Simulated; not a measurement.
# Cl on Ni(100): change of the work function

Wanted: Δφ(θ) for Cl/Ni(100), starting from the hollow site.

Method: plane-wave DFT, PBE, built-in PAW.

### Step 1. The starting structure

The cell holds 4 atoms: 4 Ni. Its edges and angles: a = 2.489 Å, b = 2.489 Å, c = 23.280 Å, α = 90.0°, β = 90.0°, γ = 90.0°. Vacuum lies along c.

### Step 2. The clean slab

The bare slab comes first, as the zero from which every change is counted. The two lowest layers are held at bulk places and the upper ones relax. The dipole correction removes the false field that a one-sided slab makes across the periodic vacuum, so each face gets a flat vacuum level of its own.

The input, input.yaml:

```yaml
crystal:
  lattice:
    - [2.4890158698, 0.0, 0.0]
    - [0.0, 2.4890158698, 0.0]
    - [0.0, 0.0, 23.28]
  atoms:
    - { symbol: Ni, position: [0.5, 0.5, 0.3865979381], spin: 0.7 }
    - { symbol: Ni, position: [0.0, 0.0, 0.4621993127], spin: 0.7 }
    - { symbol: Ni, position: [0.5, 0.5, 0.5378006873], spin: 0.7 }
    - { symbol: Ni, position: [0.0, 0.0, 0.6134020619], spin: 0.7 }
magnetization:
  spin_polarized: true
kpoints:
  mp_grid: { grid: [12, 12, 1] }
hamiltonian:
  xc: pbe
scf:
  occupations: { method: fermi_dirac, width: 0.1 }
  convergence: { dr2_threshold: 1.0e-08 }
efield:
  axis: 3
  dipole_correction: true
  ramp_position: 0.97
  ramp_width: 0.06
relax:
  f_tol: 0.02
  max_steps: 60
  constraints: [{ sites: [0, 1] }]
output:
  write_potential: true
  write_density: true
  volumetric_format: npy
```

The run is started by

```
dft run input.yaml --threads 4 --pin off --max-ram 16384MiB --backend cpu --events-out ev --progress --plain --runs-dir out
```

Numbers of over 12 decimals in the logs are rounded to 6 here.

The program printed:

```text
Engine: dft, aarch64-unknown-linux-gnu
Pseudopotentials: kind: paw
Pseudopotential: Ni, paw, valence charge 18, recommended cutoff 420 eV (normal), Ni.paw
Functional definition: PBE
  parameter kappa = 0.804
  parameter beta = 0.066725
  exchange = pbe_x(kappa = kappa, mu = beta*pi^2/3)
  correlation = pbe_c(beta = beta)
Crystal: 4 atoms, lattice volume = 144.224 Å³
Basis set: ecut = 420 eV, 2797 PW (Γ), exchange–correlation on 36×36×320 points (8 copies of the dense FFT grid, shifted against one another)
Bands: 45, of which v1, the nominal top of the filled ones, is band 36 counted from 1 (35 counted from 0)
Symmetry: 8 space group operations
k-points: 28 of 144
Non-local potential: Ni, projectors of the file, l = 0: 3, l = 1: 2, l = 2: 3, l = 3: 1
PAW form: soft (Blöchl's): semilocal exchange-correlation on the pseudo side does not see the compensation charge
PAW one-centre angular grid: Ni, 590 points (default); XC on 64 Gauss nodes
Initial density: superposition of atomic densities (neutral atoms: chi_scale 0, normalization atom)
Starting moments: Σ|m| = 2.8 μB on 4 of 4 sites
Initial wavefunctions: pseudopotential atomic-orbital guess
Functional: x = pbe(κ = 0.804, μ = 0.219515), c = pbe(β = 0.066725)
SCF iter   1: F=—  HF=-23353.273584 eV  |F-HF|=—  |Δ(HF+E_count)|=         —  Δρ=2.27e-2 (↑1.48e-2 ↓2.27e-2)  dr2=3.71e0  dr2_m=2.44e-1  M=2.982 μB ∫|m|=3.119 μB  β_m=1.00  ethr=3.10e-3  p=-0.000 e·Å  D=-6.64e-14 V/Å  ΔV_dip=0.00 eV  dr2_dipole=1.59e-8  V_vac-E_F(+/−)=7.12/7.12 eV  ⟨swp⟩=12.1  Hψ=13190  notcnv=0  defer=20
Mixer restart at iter 1: flushing history
efield: sawtooth ramp at fractional position 0.9700 (set: `efield.ramp_position`, or a place that a band, a saddle search or an elastic batch's reference lends), width 0.0600; the density the first Hamiltonian is built on has a dipole p = -0.000 e·Å; the dipole correction subtracts the counter field D = -6.64e-14 V/Å, which shifts the + side's vacuum level by +0.00 eV against the − side's; the planar-averaged density in the ramp window peaks in size at 2.1e-5 e/Å³
preconditioner: auto → LDOS  [metal: Δε(μ)=0.011 eV  Ē_g=6.947 eV  σ=0.100 eV  W_gap=0.03  n_scr=18 (ndim 8)  ℏωp=19.6 eV  f_vac=0.627  D(μ)=8.52/eV (n_scr^D=84)]
spin=Collinear: LDOS preconditioning applied to the charge; magnetization (m = ρ↑ − ρ↓) channel mixes plain (no charge-response kernel on spin).
SCF iter   2: F=—  HF=-23353.965802 eV  |F-HF|=—  |Δ(HF+E_count)|=   6.92e-1  Δρ=1.21e-2 (↑1.21e-2 ↓9.33e-3)  dr2=7.32e-1  dr2_m=5.55e-3  M=2.942 μB ∫|m|=3.205 μB  β_m=0.33  ethr=3.10e-3  p=-0.000 e·Å  D=-5.03e-4 V/Å  ΔV_dip=0.01 eV  dr2_dipole=3.44e-4  V_vac-E_F(+/−)=6.25/6.24 eV  ⟨swp⟩=2.6  Hψ=4391  notcnv=0  defer=71
density mixer auto → msr1: a metal under ldos (density of states about μ 3.98 of a free-electron gas's, 18 screened modes)
SCF iter   3: F=—  HF=-23355.551918 eV  |F-HF|=—  |Δ(HF+E_count)|=    1.59e0  Δρ=4.88e-3 (↑4.88e-3 ↓4.71e-3)  dr2=1.34e-1  dr2_m=2.77e-3  M=2.939 μB ∫|m|=3.247 μB  β_m=0.46  ethr=1.02e-3  p=0.000 e·Å  D=3.79e-5 V/Å  ΔV_dip=-0.00 eV  dr2_dipole=3.40e-4  V_vac-E_F(+/−)=5.73/5.73 eV  ⟨swp⟩=3.0  Hψ=4152  notcnv=0  defer=71
SCF iter   4: F=—  HF=-23356.854318 eV  |F-HF|=—  |Δ(HF+E_count)|=         —  Δρ=5.23e-3 (↑4.55e-3 ↓5.23e-3)  dr2=8.94e-2  dr2_m=2.31e-3  M=2.908 μB ∫|m|=3.268 μB  β_m=0.46  ethr=1.86e-4  p=0.000 e·Å  D=3.25e-4 V/Å  ΔV_dip=-0.01 eV  dr2_dipole=2.72e-4  V_vac-E_F(+/−)=5.25/5.26 eV  ⟨swp⟩=3.1  Hψ=4802  notcnv=0  defer=73
SCF iter   5: F=—  HF=-23357.159715 eV  |F-HF|=—  |Δ(HF+E_count)|=   3.05e-1  Δρ=4.07e-3 (↑1.37e-3 ↓4.07e-3)  dr2=2.79e-2  dr2_m=4.11e-3  M=2.834 μB ∫|m|=3.203 μB  β_m=0.73  ethr=1.24e-4  p=0.000 e·Å  D=4.54e-4 V/Å  ΔV_dip=-0.01 eV  dr2_dipole=8.32e-6  V_vac-E_F(+/−)=5.09/5.10 eV  ⟨swp⟩=2.2  Hψ=4058  notcnv=0  defer=82
SCF iter   6: F=—  HF=-23357.242206 eV  |F-HF|=—  |Δ(HF+E_count)|=   8.25e-2  Δρ=3.24e-3 (↑1.11e-3 ↓3.24e-3)  dr2=1.63e-2  dr2_m=1.92e-3  M=2.757 μB ∫|m|=3.129 μB  β_m=0.87  ethr=3.88e-5  p=0.000 e·Å  D=5.28e-6 V/Å  ΔV_dip=-0.00 eV  dr2_dipole=5.76e-6  V_vac-E_F(+/−)=4.96/4.96 eV  ⟨swp⟩=2.1  Hψ=4145  notcnv=0  defer=90
SCF iter   7: F=—  HF=-23357.242451 eV  |F-HF|=—  |Δ(HF+E_count)|=   2.45e-4  Δρ=1.82e-3 (↑1.56e-3 ↓1.82e-3)  dr2=9.87e-3  dr2_m=8.37e-5  M=2.755 μB ∫|m|=3.127 μB  β_m=0.66  ethr=2.26e-5  p=0.000 e·Å  D=3.27e-4 V/Å  ΔV_dip=-0.01 eV  dr2_dipole=7.54e-5  V_vac-E_F(+/−)=4.88/4.89 eV  ⟨swp⟩=2.4  Hψ=4725  notcnv=0  defer=98
SCF iter   8: F=—  HF=-23357.240247 eV  |F-HF|=—  |Δ(HF+E_count)|=   2.20e-3  Δρ=2.55e-4 (↑1.49e-4 ↓2.55e-4)  dr2=1.70e-4  dr2_m=2.56e-5  M=2.755 μB ∫|m|=3.126 μB  β_m=0.74  ethr=1.37e-5  p=-0.000 e·Å  D=-1.23e-5 V/Å  ΔV_dip=0.00 eV  dr2_dipole=2.02e-6  V_vac-E_F(+/−)=4.91/4.91 eV  ⟨swp⟩=2.0  Hψ=3863  notcnv=0  defer=95
SCF iter   9: F=—  HF=-23357.240285 eV  |F-HF|=—  |Δ(HF+E_count)|=   3.76e-5  Δρ=2.28e-4 (↑1.75e-4 ↓2.28e-4)  dr2=8.95e-5  dr2_m=2.42e-5  M=2.752 μB ∫|m|=3.123 μB  β_m=0.72  ethr=2.35e-7  p=0.000 e·Å  D=1.30e-4 V/Å  ΔV_dip=-0.00 eV  dr2_dipole=5.69e-6  V_vac-E_F(+/−)=4.89/4.89 eV  ⟨swp⟩=3.1  Hψ=5271  notcnv=0  defer=95
SCF iter  10: F=—  HF=-23357.240274 eV  |F-HF|=—  |Δ(HF+E_count)|=   1.09e-5  Δρ=1.36e-4 (↑1.03e-4 ↓1.36e-4)  dr2=4.25e-5  dr2_m=4.06e-6  M=2.751 μB ∫|m|=3.123 μB  β_m=0.67  ethr=1.24e-7  p=-0.000 e·Å  D=-5.54e-5 V/Å  ΔV_dip=0.00 eV  dr2_dipole=1.87e-7  V_vac-E_F(+/−)=4.88/4.88 eV  ⟨swp⟩=2.4  Hψ=4528  notcnv=0  defer=95
SCF iter  11: F=—  HF=-23357.240265 eV  |F-HF|=—  |Δ(HF+E_count)|=   9.06e-6  Δρ=4.36e-5 (↑3.22e-5 ↓4.36e-5)  dr2=6.02e-6  dr2_m=2.16e-7  M=2.751 μB ∫|m|=3.123 μB  β_m=0.74  ethr=5.90e-8  p=-0.000 e·Å  D=-1.22e-5 V/Å  ΔV_dip=0.00 eV  dr2_dipole=2.13e-7  V_vac-E_F(+/−)=4.88/4.88 eV  ⟨swp⟩=2.1  Hψ=3389  notcnv=0  defer=95
SCF iter  12: F=—  HF=-23357.240265 eV  |F-HF|=—  |Δ(HF+E_count)|=   8.11e-7  Δρ=7.83e-6 (↑5.13e-6 ↓7.83e-6)  dr2=2.13e-7  dr2_m=3.28e-8  M=2.751 μB ∫|m|=3.123 μB  β_m=0.71  ethr=8.36e-9  p=-0.000 e·Å  D=-6.07e-7 V/Å  ΔV_dip=0.00 eV  dr2_dipole=4.93e-9  V_vac-E_F(+/−)=4.88/4.88 eV  ⟨swp⟩=2.5  Hψ=4576  notcnv=0  defer=95
SCF iter  13: F=—  HF=-23357.240266 eV  |F-HF|=—  |Δ(HF+E_count)|=   2.53e-7  Δρ=4.72e-6 (↑3.25e-6 ↓4.72e-6)  dr2=1.06e-8  dr2_m=1.72e-8  M=2.751 μB ∫|m|=3.123 μB  β_m=0.85  ethr=2.96e-10  p=-0.000 e·Å  D=-1.92e-7 V/Å  ΔV_dip=0.00 eV  dr2_dipole=6.69e-11  V_vac-E_F(+/−)=4.88/4.88 eV  ⟨swp⟩=2.6  Hψ=4081  notcnv=0  defer=95
[...]
spin=Collinear: LDOS preconditioning applied to the charge; magnetization (m = ρ↑ − ρ↓) channel mixes plain (no charge-response kernel on spin).
SCF iter   2: F=—  HF=-23357.251606 eV  |F-HF|=—  |Δ(HF+E_count)|=   2.08e-3  Δρ=4.93e-4 (↑4.93e-4 ↓4.31e-4)  dr2=2.42e-3  dr2_m=1.26e-5  M=2.753 μB ∫|m|=3.125 μB  β_m=0.33  ethr=1.74e-5  p=0.001 e·Å  D=8.92e-4 V/Å  ΔV_dip=-0.02 eV  dr2_dipole=6.01e-4  V_vac-E_F(+/−)=4.85/4.87 eV  ⟨swp⟩=2.0  Hψ=4020  notcnv=0  defer=97
density mixer auto → msr1: a metal under ldos (density of states about μ 3.61 of a free-electron gas's, 18 screened modes)
SCF iter   3: F=—  HF=-23357.251435 eV  |F-HF|=—  |Δ(HF+E_count)|=   1.70e-4  Δρ=4.88e-4 (↑4.88e-4 ↓2.49e-4)  dr2=7.45e-4  dr2_m=9.23e-5  M=2.753 μB ∫|m|=3.125 μB  β_m=0.45  ethr=3.36e-6  p=0.001 e·Å  D=1.05e-3 V/Å  ΔV_dip=-0.02 eV  dr2_dipole=1.32e-4  V_vac-E_F(+/−)=4.85/4.87 eV  ⟨swp⟩=1.7  Hψ=2899  notcnv=0  defer=97
SCF iter   4: F=—  HF=-23357.251505 eV  |F-HF|=—  |Δ(HF+E_count)|=   7.03e-5  Δρ=2.40e-4 (↑2.32e-4 ↓2.40e-4)  dr2=9.17e-5  dr2_m=6.34e-5  M=2.751 μB ∫|m|=3.123 μB  β_m=0.53  ethr=1.03e-6  p=0.000 e·Å  D=5.67e-4 V/Å  ΔV_dip=-0.01 eV  dr2_dipole=1.16e-5  V_vac-E_F(+/−)=4.86/4.88 eV  ⟨swp⟩=1.7  Hψ=3009  notcnv=0  defer=97
SCF iter   5: F=—  HF=-23357.251553 eV  |F-HF|=—  |Δ(HF+E_count)|=   4.73e-5  Δρ=1.13e-4 (↑1.13e-4 ↓1.13e-4)  dr2=1.01e-5  dr2_m=1.59e-5  M=2.750 μB ∫|m|=3.121 μB  β_m=0.77  ethr=1.27e-7  p=0.000 e·Å  D=2.75e-4 V/Å  ΔV_dip=-0.01 eV  dr2_dipole=3.83e-6  V_vac-E_F(+/−)=4.88/4.88 eV  ⟨swp⟩=2.0  Hψ=4028  notcnv=0  defer=97
SCF iter   6: F=—  HF=-23357.251569 eV  |F-HF|=—  |Δ(HF+E_count)|=   1.68e-5  Δρ=7.85e-5 (↑5.67e-5 ↓7.85e-5)  dr2=3.06e-5  dr2_m=6.48e-7  M=2.749 μB ∫|m|=3.121 μB  β_m=0.66  ethr=1.40e-8  p=0.000 e·Å  D=1.79e-5 V/Å  ΔV_dip=-0.00 eV  dr2_dipole=5.26e-6  V_vac-E_F(+/−)=4.88/4.88 eV  ⟨swp⟩=2.9  Hψ=5168  notcnv=0  defer=97
SCF iter   7: F=—  HF=-23357.251567 eV  |F-HF|=—  |Δ(HF+E_count)|=   2.72e-6  Δρ=2.43e-5 (↑2.43e-5 ↓2.06e-5)  dr2=3.46e-6  dr2_m=1.90e-7  M=2.749 μB ∫|m|=3.120 μB  β_m=0.58  ethr=1.40e-8  p=0.000 e·Å  D=3.63e-5 V/Å  ΔV_dip=-0.00 eV  dr2_dipole=8.58e-7  V_vac-E_F(+/−)=4.88/4.88 eV  ⟨swp⟩=2.1  Hψ=4407  notcnv=0  defer=97
SCF iter   8: F=—  HF=-23357.251567 eV  |F-HF|=—  |Δ(HF+E_count)|=   1.71e-7  Δρ=1.64e-5 (↑7.45e-6 ↓1.64e-5)  dr2=4.31e-7  dr2_m=7.83e-8  M=2.749 μB ∫|m|=3.120 μB  β_m=0.56  ethr=4.80e-9  p=0.000 e·Å  D=4.07e-5 V/Å  ΔV_dip=-0.00 eV  dr2_dipole=1.86e-8  V_vac-E_F(+/−)=4.88/4.88 eV  ⟨swp⟩=2.3  Hψ=3810  notcnv=0  defer=97
SCF iter   9: F=—  HF=-23357.251567 eV  |F-HF|=—  |Δ(HF+E_count)|=   2.09e-7  Δρ=6.24e-6 (↑6.24e-6 ↓6.00e-6)  dr2=8.28e-8  dr2_m=2.06e-8  M=2.748 μB ∫|m|=3.120 μB  β_m=0.54  ethr=5.99e-10  p=0.000 e·Å  D=3.78e-5 V/Å  ΔV_dip=-0.00 eV  dr2_dipole=2.72e-9  V_vac-E_F(+/−)=4.88/4.88 eV  ⟨swp⟩=2.8  Hψ=4699  notcnv=0  defer=97
SCF iter  10: F=—  HF=-23357.251567 eV  |F-HF|=—  |Δ(HF+E_count)|=   6.34e-9  Δρ=4.09e-6 (↑1.47e-6 ↓4.09e-6)  dr2=1.12e-8  dr2_m=8.04e-9  M=2.748 μB ∫|m|=3.120 μB  β_m=0.58  ethr=1.15e-10  p=0.000 e·Å  D=4.37e-5 V/Å  ΔV_dip=-0.00 eV  dr2_dipole=1.51e-10  V_vac-E_F(+/−)=4.88/4.88 eV  ⟨swp⟩=2.6  Hψ=4378  notcnv=0  defer=97
SCF iter  11: F=—  HF=-23357.251567 eV  |F-HF|=—  |Δ(HF+E_count)|=   2.99e-8  Δρ=1.39e-6 (↑1.36e-6 ↓1.39e-6)  dr2=4.68e-9  dr2_m=1.47e-9  M=2.748 μB ∫|m|=3.120 μB  β_m=0.55  ethr=1.56e-11  p=0.000 e·Å  D=4.29e-5 V/Å  ΔV_dip=-0.00 eV  dr2_dipole=9.23e-10  V_vac-E_F(+/−)=4.88/4.88 eV  ⟨swp⟩=2.4  Hψ=4299  notcnv=0  defer=97
SCF iter  12: F=-23357.251567 eV  HF=-23357.251567 eV  |F-HF|=5.46e-10  |Δ(HF+E_count)|=  4.22e-10  Δρ=7.51e-7 (↑2.52e-7 ↓7.51e-7)  dr2=3.17e-9  dr2_m=1.71e-10  M=2.748 μB ∫|m|=3.120 μB  ethr=6.50e-12  p=0.000 e·Å  D=4.46e-5 V/Å  ΔV_dip=-0.00 eV  dr2_dipole=5.60e-10  V_vac-E_F(+/−)=4.88/4.88 eV  ⟨swp⟩=6.8  Hψ=16903  notcnv=0
SCF 3 converged in 12 iterations: F = -23357.251567 eV  dr2 = 3.17e-9
  greatest PAW one-centre occupation: 1.001 electrons in one spin orbital (limit 2), on the Ni atom at site 3 (counted from 0), in its partial waves of l = 1
relax step   3: F+E_penalty+E_count = -23357.25156682 eV  Δ(F+E_penalty+E_count) = -4.782e-3 eV  max|allowed force component| = 1.641e-2 eV/Å  Δτ_max = 0.0268 Å  (12 SCF iters, accepted)
NSCF: frozen V_eff on 28 k-points
the band table was solved once a step of the walk had ended and its energy, with any forces and stress, was formed, with the checks that follow a solve (14613 applications of the Hamiltonian). They found nothing against the state; the energy, forces and stress were not computed again (output.eigenvalues in the input reference)
WARN: The output density's exchange-correlation potential varies sharply where the density is thin. Do not read a vacuum level from v_tot or v_xc, or from such a field of the output density. On a cell that repeats whose density bears no net charge and no dipole along the vacuum's axis use v_es (v_loc + v_h of the components); under efield.dipole_correction with no amplitude use v_es + v_field, which holds any externa [...]
SCF converged after 12 iterations
Magnetization: 2.7484 μB (37.3742 up, 34.6258 down)
Absolute magnetization: 3.1226 μB (∫|ρ↑−ρ↓|, with the PAW one-centre terms)
Spin contamination: 0.0390 ħ² per cell (⟨S²⟩ above its minimum at these occupations)
Per-site moments (μB) at R_I (Å): [(0.762882, 1.026719), (0.693008, 1.026719), (0.696430, 1.007501), (0.757957, 1.007501)]
Free energy (F): -23357.251567 eV
Harris-Foulkes:  -23357.251567 eV  (|F-HF|=5.46e-10)
Internal energy: -23357.011351 eV  (E = F + TS)
E sigma→0 (E₀):  -23357.131459 eV
Entropy (-TS):   -0.240216 eV (-60.054 meV/atom)
Fermi energy:    2.140071 eV
Dipole field:    D = 0.000007 V/Å  (p = 0.000006 e·Å, saw-weighted, corrected)
Work function:   Φ+ = 4.8828 eV   Φ− = 4.8830 eV
Levels:          The Fermi level and band energies are counted from a zero that moves with the ramp; work functions are not
--- Per-component energies (eV) ---
  E_band       = -2276.906321
  E_kinetic    = 1125.839521
  E_local      = -160320.726058  (includes V_loc(G=0)·N_el)
  E_nonlocal   = 2550.732742
  E_hartree    = 78456.156364
  E_xc         = -335.347096
  E_vxc        = -432.080370  (∫ρ·V_xc dr)
  E_paw        = -6525.524441  (= ΣΔE_a)
  E_vpaw       = -2112.983663  (= ΣTr[D̂ρ^β])
  E_aug_tail   = 0.002110  (compensation charges beyond the density's cutoff)
  E_efield     = 0.000000  (sawtooth field / dipole correction)
  E_vefield    = 0.000003  (∫n·V_field dr)
  E_ewald      = 61691.855507
  E_smearing   = -0.240216  (= −TS)
  E_closure    = 0.000000  (closes the sum)
  Σ components = -23357.251567   (vs F -23357.251567, Δ=0.00e0)
--- Forces (eV/Å), atoms counted from 1 ---
  atom   1  Ni    -0.00000000     0.00000000     0.33191270
  atom   2  Ni    -0.00000000     0.00000000    -0.32933477
  atom   3  Ni    -0.00000000     0.00000000    -0.01641471
  atom   4  Ni     0.00000000     0.00000000     0.01384867
  max |Σ_I F_I| component: 1.19e-5 eV/Å
--- Band table (eV; the first three rows and the last of 56) ---
  k-point 0 ↑: bands = [... 32 lower, 1.1728, 1.2119, 1.2119, 1.4613, 1.5649, 1.5845, 1.5845, 2.2601, ... 5 higher]
  k-point 1 ↑: bands = [... 32 lower, 0.9720, 1.0134, 1.3137, 1.3535, 1.3948, 1.5289, 1.6083, 2.6289, ... 5 higher]
  k-point 2 ↑: bands = [... 32 lower, 0.8601, 0.8667, 1.2735, 1.3092, 1.4367, 1.5181, 1.6057, 3.3597, ... 5 higher]
  k-point 27 ↓: bands = [... 32 lower, 2.4956, 2.5557, 2.7827, 2.8183, 5.6265, 5.6265, 8.0826, 8.0826, ... 5 higher]
--- Relaxed structure (3 steps of the walk, 3 accepted, 0 SCFs on fresh bases) ---
  F+E_penalty+E_count = -23357.25156682 eV   max|allowed force component| = 1.641e-2 eV/Å
  atoms:
    - { symbol: Ni, position: [0.5, 0.5, 0.386598] }
    - { symbol: Ni, position: [0.0, 0.0, 0.4621993127] }
    - { symbol: Ni, position: [0.5, 0.5, 0.538752] }
    - { symbol: Ni, position: [0, 0.0, 0.611496] }
```

Run time: 45 s. Hardware: 4 threads of Arm Neoverse V1, shared host; peak memory 0.6 GiB.

The steps of the relaxation:

| step | energy less that of the first step (eV) | largest force component (eV/Å) |
| --- | --- | --- |
| 1 | 0.0000 | 0.3940 |
| 2 | -0.0065 | 0.2673 |
| 3 | -0.0113 | 0.0164 |

Forces are held to the 8 operations that the run works with; a distortion that breaks them can't arise in this run.

The atoms that moved most (Å):

| atom | dx | dy | dz | length |
| --- | --- | --- | --- | --- |
| Ni4 | 0.000 | 0.000 | -0.044 | 0.044 |
| Ni3 | 0.000 | 0.000 | 0.022 | 0.022 |

Final coordinates:

```xyz
4
Lattice="2.4890 0.0000 0.0000 0.0000 2.4890 0.0000 0.0000 0.0000 23.2800" Properties=species:S:1:pos:R:3
Ni    1.2445    1.2445    9.0000
Ni    0.0000    0.0000   10.7600
Ni    1.2445    1.2445   12.5421
Ni    0.0000    0.0000   14.2356
```

This step gave:

```yaml
energy_at_zero_smearing: -23357.1315 eV
total_moment: 2.748 μB
site_moments: 0.7629, 0.6930, 0.6964, 0.7580 μB
work_function_upper_face: 4.883 eV
dipole_along_the_normal: 5.64e-6 e·Å
```

Running mean over 1.76 Å of the planar mean; the ramp of the sawtooth is left out. Table of electron's electrostatic potential energy less the Fermi level by z:

| z (Å) | electron's electrostatic potential energy less the Fermi level (eV) |
| --- | --- |
| 3 | 4.88 |
| 4 | 4.88 |
| 5 | 4.88 |
| 6 | 4.84 |
| 7 | 4.38 |
| 8 | -1.70 |
| 9 | -9.86 |
| 10 | -10.3 |
| 11 | -10.3 |
| 12 | -10.2 |
| 13 | -10.9 |
| 14 | -10.5 |
| 15 | -4.60 |
| 16 | 3.97 |
| 17 | 4.81 |
| 18 | 4.88 |
| 19 | 4.88 |
| 20 | 4.88 |

Site moment by atom:

| atom | site moment (μB) |
| --- | --- |
| Ni1 | 0.763 |
| Ni2 | 0.693 |
| Ni3 | 0.696 |
| Ni4 | 0.758 |

The relaxation took 3 steps and lowered the energy by 0.011 eV; the largest force on the free atoms ends at 0.016 eV/Å.

The work function of the upper face is 4.88 eV.

(Part 1 of 4 ends here.)

[Logs are printed without paths, hosts, clocks, repeated set-up lines and the standing remarks that a program may print on its own settings, such as how far it seeks lower states.]

[Hosts, paths, dates, database ids (printed as entryN), source tags and the programs' standing remarks are cut or masked in the printed files.]

[Maps of the electrostatic potential energy from the program leave out the sawtooth potential of an applied field or a dipole correction, so their vacuum need not be flat; planar profiles and work functions include it.]
